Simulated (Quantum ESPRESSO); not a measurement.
Records of electronic-structure calculations. Some values are withheld and marked by numbers in brackets.

**Nb(100): thickness series by an ASE script**

The cell holds 8 atoms: 8 Nb. Cell: a = 3.300 Å, b = 3.300 Å, c = 26.550 Å, α = 90.0°, β = 90.0°, γ = 90.0°. It derives from Nb. Vacuum lies along c.

```
Nb
1.0
     3.30000    0.00000    0.00000
     0.00000    3.30000    0.00000
     0.00000    0.00000   26.55000
Nb
8
Direct
  0.50000 0.50000 0.28249
  0.00000 0.00000 0.34463
  0.50000 0.50000 0.40678
  0.00000 0.00000 0.46893
  0.50000 0.50000 0.53107
  0.00000 0.00000 0.59322
  0.50000 0.50000 0.65537
  0.00000 0.00000 0.71751
```

| Quantity | Value |
| --- | --- |
| method | plane-wave DFT, PBE, GBRV ultrasoft pseudopotentials (and 1 further level or step) |
| program | Quantum ESPRESSO 7.5 |
| settings of one run | cutoff 40 Ry, smearing, Marzari-Vanderbilt smearing, smearing width 0.02 Ry, SCF threshold 1.00e-7, metal on, maxstep 100, builder bcc100, a 3.3, (3, 4, 5, 6, 7, 8) layers, vacuum 7.5, k 8, k2 8, gbrv-pbe-1.5 potentials, 8×8×1 k-mesh, assume isolated esm, esm bc bc1 |
| cost | 2 runs, 20 min in all on 4 MPI ranks of Arm Neoverse V2, shared host (the runs of this entry) |
| notes | The slabs are cut from the bulk at the tabulated lattice constant and not relaxed; the surface energy comes from a straight line through the energies of all but the thinnest slab. |
| work function of the thickest slab, PBE, GBRV ultrasoft | 3.76 eV |
| unrelaxed surface energy, PBE, GBRV ultrasoft | [1] |
| work function of the thickest slab, PBEsol, GBRV ultrasoft | 3.83 eV |
| unrelaxed surface energy, PBEsol, GBRV ultrasoft | 3.05 J/m² |

Q: Give the missing entries.

[1] unrelaxed surface energy, PBE, GBRV ultrasoft (Nb(100)): 2.69 J/m². The thickest slab gives a work function of 3.76 eV and the series an unrelaxed surface energy of 2.69 J/m² (PBE, GBRV ultrasoft).

[Logs are printed without paths, hosts, clocks, repeated set-up lines and the standing remarks that a program may print on its own settings, such as how far it seeks lower states.]

[Hosts, paths, dates, database ids (printed as entryN), source tags and the programs' standing remarks are cut or masked in the printed files.]

[Maps of the electrostatic potential energy from the unnamed code leave out the sawtooth potential of an applied field or a dipole correction, so their vacuum need not be flat; planar profiles and work functions include it.]
